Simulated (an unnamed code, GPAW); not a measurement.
# Geometry or basis: what sets the conductance of tolane-4,4'-dithiol between two Ir chains

How well does tolane-4,4'-dithiol between two Ir chains conduct once its atoms have relaxed, and how much do cheaper levels lose?

Program: GPAW 26.7.0 and the unnamed code. Level of theory: unnamed-code plane waves; relaxation of the junction with the lead ends held; PAW set soft_1, in the first sound run; inputs show where later runs differ. Results are calculated unless marked as measured.

### 1. Set-up

The cell holds 40 atoms: 16 Ir, 2 S, 8 H and 14 C. Cell: a = 12.483 Å, b = 13.760 Å, c = 49.773 Å, α = 90.0°, β = 90.0°, γ = 90.0°. Regions: left lead, 8 atoms (8 Ir); channel, 24 atoms (2 S, 8 H and 14 C); right lead, 8 atoms (8 Ir). Vacuum lies along a and b. The structure is stacked along c, and the current runs across the ab planes.

### 2. Relaxation

Transmission follows bond lengths closely, so the atoms between the held lead ends are relaxed first, from a slightly shaken start that lets symmetry break.

The input, input.yaml:

```yaml
crystal:
  lattice:
    - [12.4827190267, 0.0, 0.0]
    - [0.0, 13.7597511209, 0.0]
    - [0.0, 0.0, 49.7734349629]
  atoms:
    - { symbol: Ir, position: [0.5, 0.5, 0.0231046943] }
    - { symbol: Ir, position: [0.5, 0.5, 0.069314083] }
    - { symbol: Ir, position: [0.5, 0.5, 0.1155234716] }
    - { symbol: Ir, position: [0.5, 0.5, 0.1617328602] }
    - { symbol: Ir, position: [0.5, 0.5, 0.2079422489] }
    - { symbol: Ir, position: [0.5, 0.5, 0.2541516375] }
    - { symbol: Ir, position: [0.4972551838, 0.4976685554, 0.2999046034] }
    - { symbol: Ir, position: [0.5018473334, 0.4977370184, 0.3459519907] }
    - { symbol: S, position: [0.3915812763, 0.3863594846, 0.3696462366] }
    - { symbol: H, position: [0.5913117106, 0.41262681, 0.3996095224] }
    - { symbol: C, position: [0.4244009288, 0.3841310958, 0.4045162455] }
    - { symbol: C, position: [0.5252391208, 0.4017144238, 0.4137308639] }
    - { symbol: H, position: [0.2613856108, 0.3570972033, 0.4183134032] }
    - { symbol: C, position: [0.3437562235, 0.370229977, 0.4239816245] }
    - { symbol: C, position: [0.5507136839, 0.401044923, 0.4411338568] }
    - { symbol: H, position: [0.6375913402, 0.4137027777, 0.4475405068] }
    - { symbol: C, position: [0.3663579058, 0.3723438188, 0.4507441594] }
    - { symbol: C, position: [0.4649918629, 0.3862785893, 0.4607444069] }
    - { symbol: H, position: [0.3001601286, 0.3600832726, 0.4660802655] }
    - { symbol: C, position: [0.496305731, 0.3863660746, 0.488000694] }
    - { symbol: C, position: [0.5187552948, 0.3900014317, 0.5103003735] }
    - { symbol: C, position: [0.5420389178, 0.3937375132, 0.5397300186] }
    - { symbol: H, position: [0.5787434016, 0.2343386212, 0.5416367768] }
    - { symbol: H, position: [0.5076961491, 0.5414399868, 0.5451524602] }
    - { symbol: C, position: [0.5716958307, 0.3052622746, 0.5533267307] }
    - { symbol: C, position: [0.5262518237, 0.4765008056, 0.5535198791] }
    - { symbol: C, position: [0.5930143094, 0.304693691, 0.5795820381] }
    - { symbol: C, position: [0.555400041, 0.4736573648, 0.5816669527] }
    - { symbol: H, position: [0.6206768532, 0.2354909914, 0.5900941215] }
    - { symbol: H, position: [0.5457438251, 0.5453104937, 0.5918735255] }
    - { symbol: C, position: [0.5836259838, 0.3872928994, 0.595077172] }
    - { symbol: S, position: [0.6146482548, 0.3899471139, 0.6299620847] }
    - { symbol: Ir, position: [0.5021571744, 0.5012252863, 0.6532849471] }
    - { symbol: Ir, position: [0.5034824541, 0.5018835026, 0.6995392673] }
    - { symbol: Ir, position: [0.5, 0.5, 0.7458483625] }
    - { symbol: Ir, position: [0.5, 0.5, 0.7920577511] }
    - { symbol: Ir, position: [0.5, 0.5, 0.8382671398] }
    - { symbol: Ir, position: [0.5, 0.5, 0.8844765284] }
    - { symbol: Ir, position: [0.5, 0.5, 0.930685917] }
    - { symbol: Ir, position: [0.5, 0.5, 0.9768953057] }
kpoints:
  mp_grid: { grid: [1, 1, 2] }
hamiltonian:
  xc: pbe
  pseudopotentials: { kind: paw, paw: { folder: soft_1 } }
scf:
  occupations: { method: fermi_dirac, width: 0.1 }
relax:
  f_tol: 0.03
  max_steps: 80
  constraints: [{ sites: [0, 1, 2, 3, 4, 5, 34, 35, 36, 37, 38, 39] }]
```

Launch:

```
dft run input.yaml --threads 4 --pin off --max-ram 8192MiB --backend cpu --events-out ev --progress --plain --runs-dir out
```

Numbers of over 12 decimals in the logs are rounded to 6 here.

Output:

```text
projector tables: rebuilt, as memory chose (as under --projector-tables rebuilt)
Engine: dft, aarch64-unknown-linux-gnu
Pseudopotentials: kind: paw
Pseudopotential: Ir, paw, valence charge 17, recommended cutoff 420 eV (normal), soft_1/Ir.paw
Pseudopotential: S, paw, valence charge 6, recommended cutoff 420 eV (normal), soft_1/S.paw
Pseudopotential: H, paw, valence charge 1, recommended cutoff 420 eV (normal), soft_1/H.paw
Pseudopotential: C, paw, valence charge 4, recommended cutoff 420 eV (normal), soft_1/C.paw
Functional definition: PBE
  parameter kappa = 0.804
  parameter beta = 0.066725
  exchange = pbe_x(kappa = kappa, mu = beta*pi^2/3)
  correlation = pbe_c(beta = beta)
Crystal: 40 atoms, lattice volume = 8549.041 Å³
Basis set: ecut = 420 eV, 166891 PW (Γ), exchange–correlation on 180×192×720 points (8 copies of the dense FFT grid, shifted against one another)
Bands: 214, of which v1, the nominal top of the filled ones, is band 174 counted from 1 (173 counted from 0)
Symmetry: 1 space group operations
Space group: P1 (ITA 1), of the structure as read, at distance tolerance 2.0e-4 Å
k-points: 2
Non-local potential: Ir, projectors of the file, l = 0: 3, l = 1: 2, l = 2: 2, l = 3: 1
Non-local potential: S, projectors of the file, l = 0: 2, l = 1: 2, l = 2: 1
Non-local potential: H, projectors of the file, l = 0: 2, l = 1: 1
Non-local potential: C, projectors of the file, l = 0: 2, l = 1: 2, l = 2: 1
PAW form: soft (Blöchl's): semilocal exchange-correlation on the pseudo side does not see the compensation charge
PAW one-centre angular grid: Ir, 590 points (default); XC on 64 Gauss nodes
PAW one-centre angular grid: S, 110 points (default); XC on 64 Gauss nodes
PAW one-centre angular grid: H, 110 points (default); XC on 64 Gauss nodes
PAW one-centre angular grid: C, 110 points (default); XC on 64 Gauss nodes
Initial density: superposition of atomic densities (neutral atoms: chi_scale 0, normalization atom)
Initial wavefunctions: pseudopotential atomic-orbital guess
Functional: x = pbe(κ = 0.804, μ = 0.219515), c = pbe(β = 0.066725)
SCF iter   1: F=—  HF=-196388.357377 eV  |F-HF|=—  |Δ(HF+E_count)|=         —  Δρ=2.46e-2  dr2=6.40e1  ethr=3.10e-3  ⟨swp⟩=17.0  Hψ=1887  notcnv=0  defer=10
preconditioner: auto → LDOS  [metal: Δε(μ)=0.118 eV  Ē_g=5.885 eV  σ=0.100 eV  W_gap=0.28  n_scr=608 (ndim 8)  ℏωp=5.7 eV  f_vac=0.839  D(μ)=46.56/eV (n_scr^D=124)  β→1.0]
SCF iter   2: F=—  HF=-196374.324263 eV  |F-HF|=—  |Δ(HF+E_count)|=    1.40e1  Δρ=1.41e-2  dr2=2.36e1  ethr=3.10e-3  ⟨swp⟩=14.0  Hψ=1869  notcnv=0  defer=16
SCF iter   3: F=—  HF=-196369.505742 eV  |F-HF|=—  |Δ(HF+E_count)|=    4.82e0  Δρ=3.61e-3  dr2=2.19e0  ethr=3.10e-3  ⟨swp⟩=5.0  Hψ=1000  notcnv=0  defer=18
SCF iter   4: F=—  HF=-196369.154949 eV  |F-HF|=—  |Δ(HF+E_count)|=   3.51e-1  Δρ=1.42e-3  dr2=3.87e-1  ethr=6.29e-4  ⟨swp⟩=5.5  Hψ=730  notcnv=0  defer=19
SCF iter   5: F=—  HF=-196369.118702 eV  |F-HF|=—  |Δ(HF+E_count)|=   3.62e-2  Δρ=6.83e-4  dr2=1.02e-1  ethr=1.11e-4  ⟨swp⟩=2.0  Hψ=703  notcnv=0  defer=18
SCF iter   6: F=—  HF=-196369.113189 eV  |F-HF|=—  |Δ(HF+E_count)|=   5.51e-3  Δρ=3.07e-4  dr2=2.12e-2  ethr=2.95e-5  ⟨swp⟩=2.0  Hψ=526  notcnv=0  defer=18
SCF iter   7: F=—  HF=-196369.113451 eV  |F-HF|=—  |Δ(HF+E_count)|=   2.63e-4  Δρ=1.30e-4  dr2=3.36e-3  ethr=6.10e-6  ⟨swp⟩=2.0  Hψ=570  notcnv=0  defer=18
SCF iter   8: F=—  HF=-196369.113704 eV  |F-HF|=—  |Δ(HF+E_count)|=   2.53e-4  Δρ=6.27e-5  dr2=7.81e-4  ethr=9.66e-7  ⟨swp⟩=2.0  Hψ=577  notcnv=0  defer=18
SCF iter   9: F=—  HF=-196369.113877 eV  |F-HF|=—  |Δ(HF+E_count)|=   1.74e-4  Δρ=3.26e-5  dr2=2.22e-4  ethr=2.24e-7  ⟨swp⟩=2.0  Hψ=527  notcnv=0  defer=18
SCF iter  10: F=—  HF=-196369.113923 eV  |F-HF|=—  |Δ(HF+E_count)|=   4.51e-5  Δρ=1.51e-5  dr2=4.34e-5  ethr=6.37e-8  ⟨swp⟩=2.0  Hψ=612  notcnv=0  defer=18
SCF iter  11: F=-196369.113936 eV  HF=-196369.113932 eV  |F-HF|=4.09e-6  |Δ(HF+E_count)|=   8.99e-6  Δρ=7.27e-6  dr2=9.38e-6  ethr=6.47e-9  ⟨swp⟩=4.0  Hψ=1254  notcnv=0
SCF 1 converged in 11 iterations: F = -196369.113936 eV  dr2 = 9.38e-6
  greatest PAW one-centre occupation: 1.000 electrons in one spin orbital (limit 2), on the Ir atom at site 5 (counted from 0), in its partial waves of l = 0
relax step   1: F+E_penalty+E_count = -196369.11393565 eV  Δ(F+E_penalty+E_count) = +0.000e0 eV  max|allowed force component| = 1.016e1 eV/Å  Δτ_max = 0.0000 Å  (11 SCF iters, dr2 threshold 2.25e-5 eV, accepted)
Initial density: handed on by an earlier stage of this run
Initial wavefunctions: those handed on with the density
iter 1 solved again at ethr=1.93e-3 eV; its pass at ethr=3.10e-3 eV (dr2=6.73e0 eV) is discarded
SCF iter   1: F=—  HF=-196371.343271 eV  |F-HF|=—  |Δ(HF+E_count)|=         —  Δρ=6.46e-3  dr2=6.81e0  ethr=1.93e-3  ⟨swp⟩=1.0  Hψ=1372  notcnv=0  defer=14
preconditioner: auto → LDOS  [metal: Δε(μ)=0.031 eV  Ē_g=5.919 eV  σ=0.100 eV  W_gap=0.08  n_scr=608 (ndim 8)  ℏωp=5.9 eV  f_vac=0.857  D(μ)=52.85/eV (n_scr^D=168)  β→1.0]
SCF iter   2: F=—  HF=-196371.077410 eV  |F-HF|=—  |Δ(HF+E_count)|=   2.66e-1  Δρ=2.84e-3  dr2=1.04e0  ethr=1.93e-3  ⟨swp⟩=3.5  Hψ=704  notcnv=0  defer=14
SCF iter   3: F=—  HF=-196370.919786 eV  |F-HF|=—  |Δ(HF+E_count)|=   1.58e-1  Δρ=1.61e-3  dr2=3.52e-1  ethr=2.98e-4  ⟨swp⟩=3.0  Hψ=967  notcnv=0  defer=18
SCF iter   4: F=—  HF=-196370.841007 eV  |F-HF|=—  |Δ(HF+E_count)|=   7.88e-2  Δρ=3.43e-4  dr2=1.84e-2  ethr=1.01e-4  ⟨swp⟩=2.0  Hψ=686  notcnv=0  defer=18
SCF iter   5: F=—  HF=-196370.840602 eV  |F-HF|=—  |Δ(HF+E_count)|=   4.06e-4  Δρ=1.41e-4  dr2=4.06e-3  ethr=5.29e-6  ⟨swp⟩=2.0  Hψ=563  notcnv=0  defer=18
SCF iter   6: F=—  HF=-196370.841481 eV  |F-HF|=—  |Δ(HF+E_count)|=   8.79e-4  Δρ=8.43e-5  dr2=1.55e-3  ethr=1.17e-6  ⟨swp⟩=2.0  Hψ=531  notcnv=0  defer=18
SCF iter   7: F=—  HF=-196370.841711 eV  |F-HF|=—  |Δ(HF+E_count)|=   2.31e-4  Δρ=3.66e-5  dr2=2.16e-4  ethr=4.46e-7  ⟨swp⟩=2.0  Hψ=559  notcnv=0  defer=18
SCF iter   8: F=-196370.841776 eV  HF=-196370.841723 eV  |F-HF|=5.30e-5  |Δ(HF+E_count)|=   1.18e-5  Δρ=1.57e-5  dr2=3.74e-5  ethr=2.87e-8  ⟨swp⟩=3.5  Hψ=1448  notcnv=0
SCF 2 converged in 8 iterations: F = -196370.841776 eV  dr2 = 3.74e-5
relax step   2: F+E_penalty+E_count = -196370.84177619 eV  Δ(F+E_penalty+E_count) = -1.728e0 eV  max|allowed force component| = 2.502e0 eV/Å  Δτ_max = 0.1901 Å  (8 SCF iters, dr2 threshold 1.00e-4 eV, accepted)
iter 1 solved again at ethr=1.93e-4 eV; its pass at ethr=3.10e-3 eV (dr2=6.72e-1 eV) is discarded
SCF iter   1: F=—  HF=-196371.413838 eV  |F-HF|=—  |Δ(HF+E_count)|=         —  Δρ=2.85e-3  dr2=6.34e-1  ethr=1.93e-4  ⟨swp⟩=1.0  Hψ=1346  notcnv=0  defer=17
[...]
relax step  42: F+E_penalty+E_count = -196372.86603302 eV  Δ(F+E_penalty+E_count) = -1.469e-3 eV  max|allowed force component| = 1.333e-2 eV/Å  Δτ_max = 0.0378 Å  (9 SCF iters, accepted)
relax step  43: F+E_penalty+E_count = -196372.86731566 eV  Δ(F+E_penalty+E_count) = -1.283e-3 eV  max|allowed force component| = 3.189e-2 eV/Å  Δτ_max = 0.0893 Å  (9 SCF iters, accepted)
relax step  44: F+E_penalty+E_count = -196372.86808258 eV  Δ(F+E_penalty+E_count) = -7.669e-4 eV  max|allowed force component| = 4.335e-2 eV/Å  Δτ_max = 0.1217 Å  (10 SCF iters, accepted)
relax step  45: F+E_penalty+E_count = -196372.86828740 eV  Δ(F+E_penalty+E_count) = -2.048e-4 eV  max|allowed force component| = 3.674e-2 eV/Å  Δτ_max = 0.0060 Å  (6 SCF iters, dr2 threshold 1.88e-6 eV, accepted)
relax step  46: F+E_penalty+E_count = -196372.86848427 eV  Δ(F+E_penalty+E_count) = -1.969e-4 eV  max|allowed force component| = 4.329e-3 eV/Å  Δτ_max = 0.0069 Å  (7 SCF iters, dr2 threshold 9.70e-7 eV, accepted)
iter 1 solved again at ethr=3.97e-11 eV; its pass at ethr=3.10e-3 eV (dr2=1.38e-7 eV) is discarded
SCF iter   1: F=—  HF=-196372.868440 eV  |F-HF|=—  |Δ(HF+E_count)|=         —  Δρ=1.07e-6  dr2=1.37e-7  ethr=3.97e-11  ⟨swp⟩=1.5  Hψ=920  notcnv=0  defer=17
preconditioner: auto → LDOS  [metal: Δε(μ)=0.022 eV  Ē_g=5.851 eV  σ=0.100 eV  W_gap=0.06  n_scr=608 (ndim 8)  ℏωp=5.9 eV  f_vac=0.856  D(μ)=48.73/eV (n_scr^D=136)  β→1.0]
SCF iter   2: F=—  HF=-196372.868484 eV  |F-HF|=—  |Δ(HF+E_count)|=   4.43e-5  Δρ=1.26e-6  dr2=2.11e-7  ethr=3.95e-11  ⟨swp⟩=3.0  Hψ=768  notcnv=0  defer=17
SCF iter   3: F=-196372.868484 eV  HF=-196372.868484 eV  |F-HF|=4.97e-8  |Δ(HF+E_count)|=   4.16e-8  Δρ=3.55e-7  dr2=1.76e-8  ethr=2.87e-11  ⟨swp⟩=3.0  Hψ=1494  notcnv=0
SCF 47 converged in 3 iterations: F = -196372.868484 eV  dr2 = 1.76e-8
relax step  47: F+E_penalty+E_count = -196372.86848434 eV  Δ(F+E_penalty+E_count) = -7.829e-8 eV  max|allowed force component| = 4.390e-3 eV/Å  Δτ_max = 0.0000 Å  (3 SCF iters, accepted)
SCF converged after 3 iterations
Free energy (F): -196372.868484 eV
Harris-Foulkes:  -196372.868484 eV  (|F-HF|=4.97e-8)
Internal energy: -196371.323439 eV  (E = F + TS)
E sigma→0 (E₀):  -196372.095962 eV
Entropy (-TS):   -1.545045 eV (-38.626 meV/atom)
Fermi energy:    -4.294670 eV
--- Per-component energies (eV) ---
  E_band       = -9966.697546
  E_kinetic    = 10140.149204
  E_local      = -123440.298809  (includes V_loc(G=0)·N_el)
  E_nonlocal   = 3488.112352
  E_hartree    = 54781.780101
  E_xc         = -4515.131466
  E_vxc        = -5066.954196  (∫ρ·V_xc dr)
  E_paw        = -150881.457515  (= ΣΔE_a)
  E_vpaw       = -4651.260919  (= ΣTr[D̂ρ^β])
  E_aug_tail   = -0.002592  (compensation charges beyond the density's cutoff)
  E_ewald      = 14055.525285
  E_smearing   = -1.545045  (= −TS)
  E_closure    = 0.000000  (closes the sum)
  Σ components = -196372.868484   (vs F -196372.868484, Δ=0.00e0)
--- Forces (eV/Å), atoms counted from 1 ---
  atom   1  Ir     0.00999454     0.04170966    -0.00097780
  atom   2  Ir     0.00250413     0.01336929    -0.09543602
  atom   3  Ir    -0.00499228    -0.02448505    -0.03670268
  atom   4  Ir    -0.00208571    -0.00727859     0.28942484
  atom   5  Ir    -0.10282192    -0.44330450    -0.17140099
  atom   6  Ir     0.09783129     0.42000861     0.15477343
  atom   7  Ir     0.00005264     0.00068841     0.00070880
  atom   8  Ir     0.00034554     0.00034937    -0.00084991
  atom   9  S      0.00022168     0.00042279     0.00005701
  atom  10  H      0.00060850     0.00003399    -0.00034479
  atom  11  C      0.00007825     0.00021712     0.00303274
  atom  12  C      0.00000806    -0.00060355    -0.00060128
  atom  13  H     -0.00053176    -0.00019555    -0.00067020
  atom  14  C     -0.00044540    -0.00113222    -0.00438972
  atom  15  C      0.00032604     0.00038821    -0.00201623
  atom  16  H      0.00087119    -0.00038469     0.00050502
  atom  17  C     -0.00000435     0.00012848    -0.00004991
  atom  18  C      0.00018816    -0.00133014     0.00349740
  atom  19  H     -0.00033062    -0.00061079     0.00182388
  atom  20  C      0.00064240     0.00139080    -0.00171081
  atom  21  C      0.00022886     0.00185798     0.00058705
  atom  22  C     -0.00033316    -0.00061275    -0.00246149
  atom  23  H     -0.00050494    -0.00098189    -0.00149273
  atom  24  H     -0.00071255    -0.00021694    -0.00024763
  atom  25  C     -0.00029526     0.00029167    -0.00038250
  atom  26  C     -0.00013953     0.00043494     0.00173480
  atom  27  C     -0.00059061    -0.00114001     0.00409548
  atom  28  C     -0.00050480    -0.00080044     0.00050152
  atom  29  H     -0.00019135    -0.00015467     0.00067394
  atom  30  H     -0.00028564     0.00032242    -0.00006236
  atom  31  C     -0.00004530     0.00034825    -0.00263721
  atom  32  S     -0.00013275     0.00058705    -0.00008071
  atom  33  Ir    -0.00015303     0.00022683     0.00104100
  atom  34  Ir    -0.00028357    -0.00011445    -0.00088207
  atom  35  Ir     0.09529126     0.42158115    -0.15438434
  atom  36  Ir    -0.09860310    -0.44432548     0.17139396
  atom  37  Ir    -0.00151399    -0.00743349    -0.28917410
  atom  38  Ir    -0.00621660    -0.02419760     0.03665859
  atom  39  Ir     0.00358683     0.01309366     0.09530634
  atom  40  Ir     0.00896514     0.04195483     0.00105860
  max |Σ_I F_I| component: 1.03e-4 eV/Å
--- Relaxed structure (47 steps of the walk, 47 accepted, 0 SCFs on fresh bases) ---
  F+E_penalty+E_count = -196372.86848434 eV   max|allowed force component| = 4.390e-3 eV/Å
  atoms:
    - { symbol: Ir, position: [0.5, 0.5, 0.0231046943] }
    - { symbol: Ir, position: [0.5, 0.5, 0.069314083] }
    - { symbol: Ir, position: [0.5, 0.5, 0.115523] }
    - { symbol: Ir, position: [0.5, 0.5, 0.1617328602] }
    - { symbol: Ir, position: [0.5, 0.5, 0.2079422489] }
    - { symbol: Ir, position: [0.5, 0.5, 0.2541516375] }
    - { symbol: Ir, position: [0.472303, 0.392032, 0.288632] }
    - { symbol: Ir, position: [0.481709, 0.428497, 0.333209] }
    - { symbol: S, position: [0.457003, 0.331594, 0.367264] }
    - { symbol: H, position: [0.504182, 0.517285, 0.400818] }
    - { symbol: C, position: [0.465450, 0.363550, 0.401990] }
    - { symbol: C, position: [0.488537, 0.454717, 0.413662] }
    - { symbol: H, position: [0.427608, 0.213310, 0.410951] }
    - { symbol: C, position: [0.445636, 0.284433, 0.419501] }
    - { symbol: C, position: [0.491589, 0.465834, 0.441463] }
    - { symbol: H, position: [0.509606, 0.537030, 0.449931] }
    - { symbol: C, position: [0.448681, 0.295560, 0.447166] }
    - { symbol: C, position: [0.471812, 0.386769, 0.459152] }
    - { symbol: H, position: [0.433040, 0.233165, 0.460063] }
    - { symbol: C, position: [0.474155, 0.394910, 0.487635] }
    - { symbol: C, position: [0.474420, 0.394850, 0.512370] }
    - { symbol: C, position: [0.472588, 0.386604, 0.540853] }
    - { symbol: H, position: [0.432675, 0.233245, 0.539940] }
    - { symbol: H, position: [0.511795, 0.536569, 0.550070] }
    - { symbol: C, position: [0.449021, 0.295488, 0.552839] }
    - { symbol: C, position: [0.493311, 0.465473, 0.558540] }
    - { symbol: C, position: [0.446403, 0.284272, 0.580503] }
    - { symbol: C, position: [0.490680, 0.454269, 0.586342] }
    - { symbol: H, position: [0.428009, 0.213227, 0.589054] }
    - { symbol: H, position: [0.507121, 0.516666, 0.599186] }
    - { symbol: C, position: [0.467107, 0.363204, 0.598013] }
    - { symbol: S, position: [0.459434, 0.331096, 0.632740] }
    - { symbol: Ir, position: [0.483441, 0.428174, 0.666787] }
    - { symbol: Ir, position: [0.473785, 0.391754, 0.711364] }
    - { symbol: Ir, position: [0.5, 0.5, 0.745848] }
    - { symbol: Ir, position: [0.5, 0.5, 0.792058] }
    - { symbol: Ir, position: [0.5, 0.5, 0.8382671398] }
    - { symbol: Ir, position: [0.5, 0.5, 0.8844765284] }
    - { symbol: Ir, position: [0.5, 0.5, 0.930686] }
    - { symbol: Ir, position: [0.5, 0.5, 0.9768953057] }
```

Elapsed: 60 min, on 4 threads of Arm Neoverse V1, shared host; peak memory 7.2 GiB; 3.9 h of CPU time.

The steps of the relaxation (22 of 47):

```csv
step,energy less that of the first step (eV),largest force component (eV/Å)
1,0.0000,10.1621
3,-2.1986,0.9332
5,-2.7808,0.4691
8,-3.4426,0.1661
10,-3.5730,0.0465
12,-3.5970,0.1170
14,-3.6145,0.0816
16,-3.6226,0.0937
19,-3.6312,0.0869
21,-3.6337,0.0717
23,-3.6362,0.0236
25,-3.6381,0.0490
27,-3.6415,0.0862
29,-3.6520,0.1142
32,-3.6871,0.1658
34,-3.7130,0.0798
36,-3.7278,0.1768
38,-3.7407,0.0544
40,-3.7477,0.1101
43,-3.7534,0.0319
45,-3.7544,0.0367
47,-3.7545,0.0044
```

The atoms that moved most (Å):

| atom | dx | dy | dz | length |
| --- | --- | --- | --- | --- |
| H13 | 2.075 | -1.978 | -0.366 | 2.890 |
| H19 | 1.659 | -1.746 | -0.300 | 2.427 |
| H29 | -2.405 | -0.306 | -0.052 | 2.425 |
| H16 | -1.598 | 1.697 | 0.119 | 2.334 |
| S32 | -1.937 | -0.810 | 0.138 | 2.104 |
| C27 | -1.830 | -0.281 | 0.046 | 1.852 |
| H23 | -1.823 | -0.015 | -0.084 | 1.825 |
| H10 | -1.088 | 1.440 | 0.060 | 1.806 |

The relaxed structure:

```cif
data_structure
_symmetry_space_group_name_H-M 'P 1'
_symmetry_Int_Tables_number 1
_cell_length_a 12.4827
_cell_length_b 13.7598
_cell_length_c 49.7734
_cell_angle_alpha 90.000
_cell_angle_beta 90.000
_cell_angle_gamma 90.000
_cell_volume 8549.04
loop_
_atom_site_label
_atom_site_type_symbol
_atom_site_fract_x
_atom_site_fract_y
_atom_site_fract_z
_atom_site_occupancy
Ir1 Ir 0.50000 0.50000 0.02310 1
Ir2 Ir 0.50000 0.50000 0.06931 1
Ir3 Ir 0.50000 0.50000 0.11552 1
Ir4 Ir 0.50000 0.50000 0.16173 1
Ir5 Ir 0.50000 0.50000 0.20794 1
Ir6 Ir 0.50000 0.50000 0.25415 1
Ir7 Ir 0.47230 0.39203 0.28863 1
Ir8 Ir 0.48171 0.42850 0.33321 1
S9 S 0.45700 0.33159 0.36726 1
H10 H 0.50418 0.51729 0.40082 1
C11 C 0.46545 0.36355 0.40199 1
C12 C 0.48854 0.45472 0.41366 1
H13 H 0.42761 0.21331 0.41095 1
C14 C 0.44564 0.28443 0.41950 1
C15 C 0.49159 0.46583 0.44146 1
H16 H 0.50961 0.53703 0.44993 1
C17 C 0.44868 0.29556 0.44717 1
C18 C 0.47181 0.38677 0.45915 1
H19 H 0.43304 0.23316 0.46006 1
C20 C 0.47415 0.39491 0.48763 1
C21 C 0.47442 0.39485 0.51237 1
C22 C 0.47259 0.38660 0.54085 1
H23 H 0.43267 0.23324 0.53994 1
H24 H 0.51179 0.53657 0.55007 1
C25 C 0.44902 0.29549 0.55284 1
C26 C 0.49331 0.46547 0.55854 1
C27 C 0.44640 0.28427 0.58050 1
C28 C 0.49068 0.45427 0.58634 1
H29 H 0.42801 0.21323 0.58905 1
H30 H 0.50712 0.51667 0.59919 1
C31 C 0.46711 0.36320 0.59801 1
S32 S 0.45943 0.33110 0.63274 1
Ir33 Ir 0.48344 0.42817 0.66679 1
Ir34 Ir 0.47378 0.39175 0.71136 1
Ir35 Ir 0.50000 0.50000 0.74585 1
Ir36 Ir 0.50000 0.50000 0.79206 1
Ir37 Ir 0.50000 0.50000 0.83827 1
Ir38 Ir 0.50000 0.50000 0.88448 1
Ir39 Ir 0.50000 0.50000 0.93069 1
Ir40 Ir 0.50000 0.50000 0.97690 1
```

This step gave:

| Quantity | Value |
| --- | --- |
| free energy | -196372.8685 eV |
| smearing term TS | 1.545 eV |
| symmetry operations | 1 |

The relaxation lowered the energy of the cell by 3.75 eV.

(Part 1 of 4 ends here.)

[Logs are printed without paths, hosts, clocks, repeated set-up lines and the standing remarks that a program may print on its own settings, such as how far it seeks lower states.]

[Hosts, paths, dates, database ids (printed as entryN), source tags and the programs' standing remarks are cut or masked in the printed files.]
